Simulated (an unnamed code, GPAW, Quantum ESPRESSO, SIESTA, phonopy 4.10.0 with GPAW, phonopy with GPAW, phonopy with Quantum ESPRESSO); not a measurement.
# LiBe6Si (Fm-3m): bases and programs for finite displacements, part 2 of 2

Wanted: supercells of LiBe6Si (Fm-3m) of one size, with several sources of forces.

Quantum ESPRESSO 7.5; DFT LDA, plane waves, GBRV ultrasoft pseudopotentials (first level; the others are named where they enter).

So far. Step 2 (A probe with smearing): No gap opens on this mesh, so smearing is kept; the start stands at -12 GPa. Step 5 (Force constants by phonopy, Quantum ESPRESSO LDA (own …): The lowest optical mode at Γ lies at 241 cm⁻¹.

The structure was built from a prototype and need not be the compound's stable phase.

**7. Forces on displaced atoms, GPAW LDA szp(dzp)**

Atomic orbitals (szp(dzp)) on a grid make a smaller and less complete basis than plane waves.

This step: DFT LDA, scalar-relativistic, numerical atomic orbitals (szp(dzp)), GPAW PAW setups (GPAW 26.7.0).

The input, forces.py:

```python
import os
import numpy as np
from ase.io import read, write
from gpaw import GPAW, FermiDirac
from glob import glob
from ase.parallel import parprint, world

def calculator(label):
    return GPAW(mode='lcao', basis='szp(dzp)', h=0.14, xc='LDA', kpts={'size': (10, 10, 10), 'gamma': True},
                occupations=FermiDirac(0.1), convergence={'density': 1e-7}, maxiter=200, txt=label + '.txt')

forces = []
for name in sorted(glob('POSCAR-*')):
    atoms = read(name, format='vasp')
    atoms.calc = calculator(name.replace('POSCAR', 'disp'))
    forces.append(atoms.get_forces())
    parprint(name, 'energy', round(atoms.get_potential_energy(), 6), 'eV  largest force', round(float(abs(forces[-1]).max()), 5), 'eV/A', flush=True)
if world.rank == 0:
    np.save('forces.npy', np.array(forces))
```

The input, POSCAR:

```
Li Be Si
 1.0000000000000000
     0.0000000000000000    3.3010437000000015    3.3010436999999997
     3.3010436999999997    0.0000000000000000    3.3010437000000001
     3.3010436999999997    3.3010437000000015    0.0000000000000000
 Li  Be  Si 
   1   6   1
Direct
  0.5000000000000001  0.5000000000000000  0.4999999999999999
  0.5000000000000000  0.0000000000000000 -0.0000000000000000
  0.5000000000000001  0.5000000000000000 -0.0000000000000000
  0.0000000000000001  0.4999999999999999  0.4999999999999999
  0.0000000000000001 -0.0000000000000001  0.4999999999999999
  0.0000000000000000  0.5000000000000000  0.0000000000000000
  0.5000000000000001 -0.0000000000000001  0.4999999999999999
  0.0000000000000000  0.0000000000000000  0.0000000000000000
```

The input, displace.py:

```python
import phonopy
from phonopy.interface.calculator import read_crystal_structure, write_supercells_with_displacements

cell, info = read_crystal_structure('POSCAR', interface_mode='vasp')
ph = phonopy.Phonopy(cell, supercell_matrix=[1, 1, 1], primitive_matrix='P')
ph.generate_displacements(distance=0.01)
write_supercells_with_displacements('vasp', ph.supercell, ph.supercells_with_displacements)
ph.save('phonopy_disp.yaml')
print(len(ph.supercells_with_displacements), 'displaced supercells of', len(ph.supercell), 'atoms')
```

Launch:

```
python displace.py
mpirun -n 4 gpaw python forces.py
```

Numbers from this step:

```
net force left over, by displaced cell : 6.50e-4, 0.00233, 0.00128 eV/Å
```

The largest force components lie between 0.057 and 0.072 eV/Å.

**8. Force constants by phonopy, GPAW LDA szp(dzp)**

The input, phonons.py:

```python
import numpy as np
import phonopy

ph = phonopy.load('phonopy_disp.yaml', produce_fc=False, is_nac=False)
f = np.load('forces.npy')
ph.forces = f - f.mean(axis=1, keepdims=True)
ph.produce_force_constants()
ph.symmetrize_force_constants()
ph.run_qpoints([[0, 0, 0]])
print('THz', np.round(ph.qpoints.frequencies[0], 3))
ph.set_irreps([0, 0, 0], degeneracy_tolerance=0.05)
ph.show_irreps()
```

Launch:

```
python phonons.py
```

Worked out from the results:

```yaml
highest_optical_zone_centre_mode_no_lo_to_term: 689.7 cm⁻¹
lowest_optical_zone_centre_mode: 280.4 cm⁻¹
```

No LO-TO term; unit eigenvectors of the mass-weighted matrix. The modes at Γ (shares of kinetic energy by element, %):

```
mode  frequency (cm⁻¹)  symmetry  Li %  Be %  Si %
   1               0.0       T1u     8    61    32
   2               0.0       T1u     8    61    32
   3               0.0       T1u     8    61    32
   4             280.4       T1u    13    36    51
   5             280.4       T1u    13    36    51
   6             280.4       T1u    13    36    51
   7             361.2        Eu     0   100     0
   8             361.2        Eu     0   100     0
   9             432.6       T2u     0   100     0
  10             432.6       T2u     0   100     0
  11             432.6       T2u     0   100     0
  12             471.7       T1u    13    82     4
  13             471.7       T1u    13    82     4
  14             471.7       T1u    13    82     4
  15             519.2       T2u     0   100     0
  16             519.2       T2u     0   100     0
  17             519.2       T2u     0   100     0
  18             598.4       A2u     0   100     0
  19             603.8       T1u     5    82    13
  20             603.8       T1u     5    82    13
  21             603.8       T1u     5    82    13
  22             689.7       T1u    60    39     0
  23             689.7       T1u    60    39     0
  24             689.7       T1u    60    39     0
```

The highest optical mode goes from 633 cm⁻¹ in the first level to 690 cm⁻¹ in the same cell.

**9. The two compared: Quantum ESPRESSO LDA GBRV ultrasoft 45 (own cell) and GPAW LDA szp(dzp)**

Both runs label their modes, so like is set beside like.

Worked out from the results:

* root-mean-square difference: 65.07 cm⁻¹
* largest difference: 145.9 cm⁻¹

The 12 of 21 modes that differ most. Frequencies side by side:

```
q (reciprocal lattice)  mode  Quantum ESPRESSO LDA GBRV ultrasoft 45 (own cell) (cm⁻¹)  GPAW LDA szp(dzp) (cm⁻¹)
                 0 0 0     9                                                     391.3                     471.7
                 0 0 0    10                                                     391.3                     471.7
                 0 0 0    11                                                     391.3                     471.7
                 0 0 0    15                                                     452.5                     598.4
                 0 0 0    16                                                     476.8                     519.2
                 0 0 0    17                                                     476.8                     519.2
                 0 0 0    19                                                     512.9                     603.8
                 0 0 0    20                                                     512.9                     603.8
                 0 0 0    21                                                     512.9                     603.8
                 0 0 0    22                                                     633.3                     689.7
                 0 0 0    23                                                     633.3                     689.7
                 0 0 0    24                                                     633.3                     689.7
```

The largest difference on the solved modes is 145.9 cm⁻¹, 23 % of the first level's highest frequency, on a mode that goes from 452 to 598 cm⁻¹. With one functional a miss of this size is no scatter between programs: it points to the atomic-orbital basis or the pseudopotentials of the second run.

**10. The ladder**

Results are set side by side.

Optical modes at the zone centre, no LO-TO term. Levels:

```
                                            level  volume (Å³/atom)  highest (cm⁻¹)  median (cm⁻¹)  lowest optical (cm⁻¹)  imaginary modes
Quantum ESPRESSO LDA GBRV ultrasoft 45 (own cell)             8.993           633.3          405.8                  241.4                0
                                GPAW LDA szp(dzp)             8.993           689.7          471.7                  280.4                0
```

The highest mode spans 633.3 to 689.7 cm⁻¹ over the rows.

**11. Summary of results**

```json
{
 "space group after relaxation": "Fm-3m",
 "highest and lowest optical mode, Quantum ESPRESSO LDA GBRV ultrasoft 45 (own cell)": "633 and 241 cm⁻¹",
 "highest and lowest optical mode, GPAW LDA szp(dzp)": "690 and 280 cm⁻¹",
 "highest optical zone-centre mode (no LO-TO term) (first level)": "633.3 cm⁻¹"
}
```

**Reading.** In the first level's cell, GPAW LDA szp(dzp) misses Quantum ESPRESSO LDA GBRV ultrasoft 45 by 10 % of its highest frequency (root mean square). With Quantum ESPRESSO LDA the optical modes of LiBe6Si at the zone centre run from 241 to 633 cm⁻¹, so it is stable at Γ. No phonons were obtained from SIESTA LDA SZ. No row of the table has an imaginary mode at the zone centre; other wavevectors were not solved. These are harmonic frequencies at zero temperature: anharmonic shifts and linewidths and thermal expansion are left out. In a metal the frequencies hang on the k mesh and the smearing, most of all near Kohn anomalies. The runs are without spin polarisation, although the cell has an odd electron count or an open d or f shell, so a magnetic state was not tested. The unnamed code's run uses PAW files made for PBE under another functional. The structure is a hypothetical one, built on a prototype. The electrons are smeared by 0.1 eV in the forces, which acts like an electron temperature; in a metal or semimetal, modes can move by several per cent with it and with the k mesh.

[Host names and launcher messages were left out of these logs when they were recorded.]

[Logs are printed without paths, hosts, clocks, repeated set-up lines and the standing remarks that a program may print on its own settings, such as how far it seeks lower states.]

[Hosts, paths, dates, database ids (printed as entryN), source tags and the programs' standing remarks are cut or masked in the printed files.]
